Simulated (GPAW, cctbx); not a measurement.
## Reading charge transfer from structure factors

quartz SiO2, P3_121 (no. 152), a = 5.0258 Å, b = 5.0258 Å, c = 5.5263 Å, α = 90.00°, β = 90.00°, γ = 120.00°.

```csv
atom,mult.,x,y,z
Si1,3,0.4739,0,1/3
O1,6,0.4130,0.2608,0.2098
```

The start was typed in with rough parameters and relaxed.

Absolute values of the static structure factors of the conventional cell from DFT (PBE, GPAW) against free spherical atoms, in electrons:

| hkl | d (Å) | free atoms | crystal |
| --- | --- | --- | --- |
| 100 | 4.353 | 16.26 | 16.27 |
| 101 | 3.419 | 39.66 | 40.19 |
| 1 0 -1 | 3.419 | 27.50 | 27.79 |
| 110 | 2.513 | 17.83 | 18.36 |
| 102 | 2.333 | 6.46 | 7.91 |
| 1 0 -2 | 2.333 | 17.46 | 17.05 |
| 111 | 2.288 | 8.80 | 9.11 |
| 200 | 2.176 | 17.70 | 17.26 |
| 201 | 2.025 | 8.98 | 9.42 |
| 2 0 -1 | 2.025 | 13.91 | 15.12 |

**Question.** Which way does charge move, and which reflections show it best?

Project each element's phase sum on the total phase. |F| rises if density moves to atoms that scatter in phase and falls if it moves to atoms that scatter against it; the rule is for low angles, since changes of shape take over beyond. Where all elements are in phase the terms compete, and the compactness of the donor's and the acceptor's density matters too.

| hkl | Si in phase | O in phase | change (e) | (%) |
| --- | --- | --- | --- | --- |
| 100 | +1.0 | +0.7 | 0.00 | 0.0 |
| 101 | +2.3 | +2.3 | +0.53 | +1.3 |
| 1 0 -1 | +1.7 | +1.4 | +0.28 | +1.0 |
| 110 | +0.7 | +1.9 | +0.52 | +2.9 |
| 102 | -1.7 | +4.2 | +1.44 | +22.3 |
| 1 0 -2 | +2.3 | -0.7 | -0.41 | -2.3 |
| 111 | +0.6 | +0.6 | +0.31 | +3.5 |
| 200 | +2.9 | -1.7 | -0.43 | -2.5 |

Low-angle reflections that set elements apart and change by more than 0.05 e: 102, 1 0 -2 and 200. The signs fit a gain of density on O and a loss on Si. The best witness is 102, +22.3 %, where O enters with +4.2. The real-space density agrees: Voronoi charges Si +0.49, O -0.25 e. The shortest bond, Si–O, has Δρ = +0.26 e/Å³ at its midpoint, on a slope that rises towards one atom.

What the underlying runs cost (SiO2), on shared hosts:

| program | run | level | atoms | k-mesh | cutoff | hardware | wall time |
| --- | --- | --- | --- | --- | --- | --- | --- |
| GPAW | relaxation | PBE | 9 | 5×5×4 | 900 eV | 4 MPI ranks of Arm Neoverse V1 | 9.2 min |
| GPAW | SCF and density | PBE | 9 | 4×4×4 | 550 eV | 4 MPI ranks of Arm Neoverse V1 | 18 s |
| cctbx | structure factors | – | – | – | – | 1 thread of Arm Neoverse V1 | 0.28 s |

Each time is that of one step. Some steps read the files of earlier runs, which need not all be listed here.

[Outputs are excerpts: Python notices, other lines and further rows are left out; steps that failed or that the build refused (PBEsol, TPSS) are not shown.]

[Logs are printed without paths, hosts, clocks, repeated set-up lines and the standing remarks that a program may print on its own settings, such as how far it seeks lower states.]
